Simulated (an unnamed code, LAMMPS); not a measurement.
# How settings change the result for liquid (Rb,Cs)F at 1080 K (72 atoms), part 2 of 2

One fixed geometry of liquid (Rb,Cs)F at 1080 K (72 atoms) is solved on a ladder of settings.

unnamed code; Kohn-Sham DFT, PBE, PAW (set soft_2), plane waves.

The cell: 18 Rb, 18 Cs and 36 F. The network of bonds at the start is that of the classical potential that made the cell. The ion parameters were fitted for water, not for melts. Sampling is at Γ alone, for a cell whose shortest periodic width is 14 Å. Spin–orbit coupling is left out.

So far. Step 6 (Charge -1 (smearing 0.025 eV, spin polarised)): Forces differ from the reference by 17 meV/Å r.m.s., 6.3 % of their size. The charged cell sits on a uniform background, and 2 levels, counted over both spins, are partly filled, with a moment of 0.00 μB; smearing, self-interaction or a start without moments can each leave the charge so. Step 7 (Functional revPBE): Forces differ from the reference by 42 meV/Å r.m.s., 15 % of their size; the pressure by +0.98 GPa and the gap by +0.18 eV.

## (9) What the reference run shows

The comparisons rest on this run, so its electronic structure is set out here.

Neighbours are counted within 3.52 Å (F-Cs), 3.52 Å (F-Rb).

Length of the force by element and coordination:

```
element  coordination  atoms  mean length of the force (eV/Å)  spread   least   most
     Cs           all     18                            0.470   0.215   0.226   1.16
     Cs             3      4                              0.4  0.0706   0.315  0.503
     Cs             4     12                            0.457   0.147   0.244  0.712
     Cs             5      2                            0.692   0.466   0.226   1.16
      F           all     36                            0.384   0.187  0.0961  0.964
      F             2      1                            0.651       0   0.651  0.651
      F             3      8                            0.395   0.128   0.204  0.651
      F             4     18                            0.419   0.211  0.0961  0.964
      F             5      7                            0.278   0.109   0.106  0.432
      F             6      2                            0.264   0.129   0.135  0.393
     Rb           all     18                            0.478   0.254   0.124  0.996
     Rb             3      4                            0.419   0.129   0.233  0.540
     Rb             4      7                            0.446   0.232   0.124  0.730
     Rb             5      7                            0.545   0.308   0.187  0.996
```

Löwdin charges by element and coordination (they lack the spilled electrons, 0.052 e an atom on average):

| element | coordination | atoms | mean charge (e) | spread | least | most |
| --- | --- | --- | --- | --- | --- | --- |
| Cs | all | 18 | 0.928 | 0.0095 | 0.914 | 0.951 |
| Cs | 3 | 4 | 0.934 | 0.0094 | 0.925 | 0.947 |
| Cs | 4 | 12 | 0.926 | 0.0091 | 0.914 | 0.951 |
| Cs | 5 | 2 | 0.931 | 0.0059 | 0.925 | 0.936 |
| F | all | 36 | -0.795 | 0.0036 | -0.802 | -0.786 |
| F | 2 | 1 | -0.791 | 0 | -0.791 | -0.791 |
| F | 3 | 8 | -0.796 | 0.0032 | -0.802 | -0.791 |
| F | 4 | 18 | -0.796 | 0.0035 | -0.802 | -0.791 |
| F | 5 | 7 | -0.792 | 0.0027 | -0.795 | -0.786 |
| F | 6 | 2 | -0.793 | 7.0e-4 | -0.793 | -0.792 |
| Rb | all | 18 | 0.871 | 0.0088 | 0.851 | 0.888 |
| Rb | 3 | 4 | 0.879 | 0.0062 | 0.871 | 0.888 |
| Rb | 4 | 7 | 0.872 | 0.0093 | 0.851 | 0.881 |
| Rb | 5 | 7 | 0.865 | 0.0041 | 0.856 | 0.869 |

States in the cell by windows of 1 eV, zero at the Fermi level; the larger projections on atomic orbitals stand beside the total:

```
from (eV)  to (eV)  total    F p  Cs p  Rb p
      -14      -11    0.0    0.0   0.0   0.0
      -11      -10   12.2    0.0   0.1  11.9
      -10       -9   70.0    0.6   0.4  68.6
       -9       -8   25.9    0.3   0.1  25.3
       -8       -7   20.0    0.4  19.2   0.1
       -7       -6   76.2    2.2  72.6   0.5
       -6       -5   11.9    0.5  11.3   0.0
       -5       -3    0.0    0.0   0.0   0.0
       -3       -2    1.3    1.2   0.0   0.0
       -2       -1  136.0  129.7   1.6   0.6
       -1        0   77.0   73.4   1.5   0.2
        0        1    1.7    1.7   0.0   0.0
        1        3    0.0    0.0   0.0   0.0
        3        4    3.5    0.1   0.0   0.0
        4        5   20.6    0.7   0.3   0.2
```

The curve was stored every 0.10 eV, coarse against its broadening of 0.08 eV, so these counts are rough.

With fixed occupations the program's Fermi level is the highest filled level; weight inside the gap is the broadening of levels at its edges.

Between -26 and -14 eV lie 141 more states.

The levels nearest the highest filled one (over half full), pooled over k-points and spins:

```
level less the highest filled one (eV)  occupation
                                -0.516           2
                                -0.449           2
                                -0.433           2
                                -0.104           2
                               -0.0043           2
                                     0           2
                                  3.21           0
                                  3.98           0
                                  4.12           0
                                  4.17           0
                                  4.31           0
                                  4.35           0
```

Valence density in the ab plane at fractional z = 0.000, with atoms of Rb and Cs and F within 0.2 Å of it. It is the smooth field of the valence electrons, not physical close to the nuclei.

Ten steps, logarithmic in the rise over the least value, from '0' (0 e/Å³) to '9' (11 e/Å³), each cell a mean:
```
34444431000000000000000000000002466421
34424532000000000000000000000002476421
24444421000000001233321000000001233211
11222110000000013444443100000000000000
22210000000000013542453100000000000001
67741000000000013444443101111000000013
89952000000000011233321013565210000014
46531123332101233211000025998410011112
11111244454312354310000014675311344432
10001344345421233210000001221112454443
10000244444310011000000000000012454543
00000012332100000000001121100001344432
00000000000000000000013454310000112210
00000000000000000000024566420000134431
10000000000000123321013555310001369963
00000000000000246642101222100000268863
00000000000000245642000000000000123321
00001111000000012211111000000000001000
00001221000000000123444310000001333210
00000110000000000234444431000024566531
00000000001111111245324431000135656531
00000000001111221134444321000024565421
00111000000001111012222100000001232110
13344310000000000000000000000001222210
```
Columns run along a (13.6 Å), rows up along b (13.6 Å). Atoms in or near the plane, at fractional coordinates: Rb at (0.88, 0.14), Cs at (0.51, 0.81), Cs at (0.55, 0.15), Cs at (0.09, 0.94), F at (0.91, 0.37), F at (0.04, 0.73), F at (0.71, 0.68).

Electrostatic potential energy in the ab plane at fractional z = 0.000, with atoms of Rb and Cs and F within 0.2 Å of it. With pseudopotentials it is smooth inside the atoms' cores, unlike the true potential.

Ten even steps from '0' (-28 eV) to '9' (8 eV), each cell a mean:
```
62121258899999999999999999999999833898
51222147899999998888889999999999722798
74222378999999988755578899999999999998
88767889999999886211126888999999999999
99999999999999874122215789999999999999
52389999999999986211126899999999999999
00059998888999998755578999547999999998
75699876557899999998889995001899888889
99998731112689977999999998425998643357
88988621221479999999999999999987312125
88988742112688999999988889999986312125
89999876667889999998888777888888643357
99999999888999999999876323678888888889
99999999999999999999873000378899997799
99999999999999999999985212578999930039
99999999999999982279988777889999950049
99999999999999995589999899999999999999
99999999998899999999888899999999999999
99999999998899999986434689999988766789
99999999998889999852222268999874000268
89999999988889999741222268999861000058
89999999888889999863222578999875101378
88888888888999999988777899999998777888
86434678889999999999889999999999999998
```
Columns run along a (13.6 Å; values clipped at the 3rd and 97th percentile), rows up along b (13.6 Å). Atoms in or near the plane, at fractional coordinates: Rb at (0.88, 0.14), Cs at (0.51, 0.81), Cs at (0.55, 0.15), Cs at (0.09, 0.94), F at (0.91, 0.37), F at (0.04, 0.73), F at (0.71, 0.68).

Mean Löwdin charges: Cs +0.93, F -0.80, Rb +0.87 e (they miss 0.65 % of the electrons, so they add up to more than the cell's charge).

## (10) Local order

Bonds and neighbours are counted at the geometry of the runs.

Density 3.03 g/cm³, 35.12 Å³ an atom.

g(r), total and by pair (bins of 0.2 Å):

| r (Å) | total | F-F | F-Cs | F-Rb | Cs-Cs | Cs-Rb | Rb-Rb |
| --- | --- | --- | --- | --- | --- | --- | --- |
| 2.50 | 0.12 | 0.00 | 0.23 | 0.23 | 0.00 | 0.00 | 0.00 |
| 2.70 | 2.49 | 0.00 | 4.82 | 5.15 | 0.00 | 0.00 | 0.00 |
| 2.90 | 2.13 | 0.00 | 4.28 | 4.26 | 0.00 | 0.00 | 0.00 |
| 3.10 | 1.13 | 0.00 | 1.80 | 2.72 | 0.00 | 0.00 | 0.00 |
| 3.30 | 0.95 | 0.56 | 1.43 | 1.26 | 0.00 | 0.58 | 1.09 |
| 3.50 | 0.57 | 0.90 | 0.25 | 0.62 | 0.00 | 0.78 | 0.50 |
| 3.70 | 0.97 | 1.25 | 0.70 | 0.79 | 0.45 | 1.13 | 1.83 |
| 3.90 | 0.94 | 1.23 | 0.62 | 0.20 | 2.42 | 1.42 | 1.60 |
| 4.10 | 0.96 | 0.92 | 0.73 | 0.66 | 1.85 | 1.26 | 1.82 |
| 4.30 | 1.24 | 2.19 | 0.26 | 0.59 | 2.33 | 2.03 | 1.36 |
| 4.50 | 1.07 | 1.53 | 0.60 | 0.61 | 1.23 | 1.39 | 2.15 |
| 4.70 | 1.04 | 1.62 | 0.64 | 0.36 | 1.66 | 0.97 | 2.54 |
| 4.90 | 0.93 | 1.28 | 0.39 | 0.51 | 1.58 | 1.95 | 0.78 |
| 5.10 | 0.98 | 1.67 | 0.77 | 0.60 | 0.72 | 1.18 | 0.47 |
| 5.30 | 0.90 | 0.94 | 0.72 | 0.82 | 1.10 | 1.10 | 1.11 |
| 5.50 | 0.87 | 0.97 | 0.67 | 0.71 | 0.61 | 1.32 | 1.22 |
| 5.70 | 1.03 | 0.91 | 1.38 | 1.14 | 0.57 | 0.67 | 0.95 |
| 5.90 | 1.02 | 1.02 | 1.16 | 1.06 | 1.42 | 0.71 | 0.53 |
| 6.10 | 1.01 | 0.50 | 1.79 | 1.21 | 0.50 | 0.50 | 0.68 |
| 6.30 | 1.06 | 0.58 | 1.25 | 1.61 | 1.10 | 0.55 | 0.94 |
| 6.50 | 0.97 | 0.62 | 1.03 | 1.58 | 0.88 | 0.44 | 0.89 |
| 6.70 | 0.94 | 0.66 | 1.01 | 1.11 | 1.10 | 0.97 | 0.97 |

Bonds by pair of elements; cutoffs follow the first minimum of g(r), held within bounds set by covalent radii, and pairs that aren't listed don't count as bonded:

| pair A-B | cutoff (Å) | bonds | mean length (Å) | spread (Å) | shortest (Å) | B about A | A about B |
| --- | --- | --- | --- | --- | --- | --- | --- |
| F-Cs | 3.52 | 70 | 2.94 | 0.225 | 2.58 | 1.94 | 3.89 |
| F-Rb | 3.52 | 75 | 2.94 | 0.233 | 2.59 | 2.08 | 4.17 |

How many atoms have how many bonded neighbours:

```csv
element,mean,2,3,4,5,6
Cs,3.89,0,4,12,2,0
F,4.03,1,8,18,7,2
Rb,4.17,0,4,7,7,0
```

For some of the pairs, g(r) has its first main peak near 2.8 Å (F-Cs) and 2.7 Å (F-Rb). Counting bonds as in the table, 67 % of Cs atoms have 4, 50 % of F atoms have 4 and 39 % of Rb atoms have 4 and as many 5 bonded neighbours.

A closer look about Cs33, which has 5 bonded neighbours where the commonest count for Cs is 4: 13 atoms, nearest first, numbered in the order of the input, with positions taken from that point.

```
atom      x      y      z  distance (Å)  bonds  Löwdin charge (e)     Fx     Fy  Fz (eV/Å)
Cs33   0.00   0.00   0.00          0.00      5               0.92  -0.18  -0.11       0.08
 F49  -0.27  -2.78   0.03          2.79      3              -0.80  -0.50  -0.11       0.40
 F67   1.52  -0.82  -2.24          2.83      3              -0.80   0.06   0.23      -0.04
 F55   0.68   2.88   0.27          2.97      6              -0.79  -0.01  -0.12      -0.07
 F51  -1.40   0.59  -2.80          3.18      5              -0.79  -0.33   0.27       0.08
 F65  -2.74   0.29   1.64          3.20      5              -0.79  -0.24  -0.22      -0.13
 Rb7  -0.46   3.34  -2.37          4.12      5               0.87   0.12   0.14      -0.04
Rb16   3.57   1.98  -0.97          4.19      4               0.87  -0.14  -0.14      -0.23
 Rb5  -2.43   3.00   1.65          4.19      5               0.86   0.04  -0.12       0.24
Cs30   1.30  -3.64  -1.86          4.29      3               0.92   0.38  -0.03      -0.18
Cs36  -3.35  -2.75   0.69          4.39      4               0.93   0.42  -0.17       0.32
 F43   0.28   2.25   3.82          4.45      4              -0.79   0.08   0.25       0.20
Rb11   0.68   0.51  -4.38          4.46      4               0.88   0.55  -0.18      -0.40
```

The column of bonds counts only the pairs F-Cs within 3.52 Å, F-Rb within 3.52 Å; other neighbours, such as metal atoms beside each other in a compound, aren't counted, and periodic images can show an atom twice.

## (11) What came out

- free energy per atom: -2639.7581 eV/atom
- pressure: -0.4668 GPa
- r.m.s. force component: 0.2777 eV/Å
- gap (highest filled to lowest empty level): 3.213 eV
- wall time of the 5 DFT runs: 1.8 min

In words: Changes of model move the forces as follows: dispersion D3(BJ)+ATM (1.2 %), charge -1 (smearing 0.025 eV, spin polarised) (6.3 %), functional r2SCAN (500 eV) (9.7 %) and functional revPBE (15 %). No finished run tests a higher cutoff or a denser k-mesh on its own, so convergence there is open.

Between filled and empty levels lie 3.21 eV (at Γ alone); a semilocal functional tends to put such gaps too low. In a disordered cell it changes from sample to sample and from frame to frame. Counting bonds as in the table, 67 % of Cs atoms have 4, 50 % of F atoms have 4 and 39 % of Rb atoms have 4 and as many 5 bonded neighbours.

**Limits.** The force components of 0.28 eV/Å r.m.s. come partly from thermal motion and partly from the difference between the classical potential and DFT. The pressure of a single frame lacks the kinetic term. Charged cells carry a uniform neutralising background, with no correction for images.

Measured cost of this study's runs, whether or not they are used above (CsRbF2, 72 atoms), on shared hosts:

| program | run | level | charge | k-mesh | cutoff | hardware | wall time |
| --- | --- | --- | --- | --- | --- | --- | --- |
| unnamed code | SCF and DOS | PBE | 0 | 1×1×1 | 420 eV | 4 threads of AMD EPYC 9R45 (Zen 5) | 20 s |
| unnamed code | SCF and DOS | r2SCAN | 0 | 1×1×1 | 500 eV | 4 threads of AMD EPYC 9R45 (Zen 5) | 40 s |
| unnamed code | SCF and DOS | PBE+D3(BJ) | 0 | 1×1×1 | 420 eV | 4 threads of AMD EPYC 9R45 (Zen 5) | 15 s |
| unnamed code | SCF and DOS | PBE, spin-polarised | -1 | 1×1×1 | 420 eV | 4 threads of AMD EPYC 9R45 (Zen 5) | 23 s |
| unnamed code | SCF and DOS | revPBE | 0 | 1×1×1 | 420 eV | 4 threads of AMD EPYC 9R45 (Zen 5) | 13 s |

[Logs are printed without paths, hosts, clocks, repeated set-up lines and the standing remarks that a program may print on its own settings, such as how far it seeks lower states.]

[Hosts, paths, dates, database ids (printed as entryN), source tags and the programs' standing remarks are cut or masked in the printed files.]
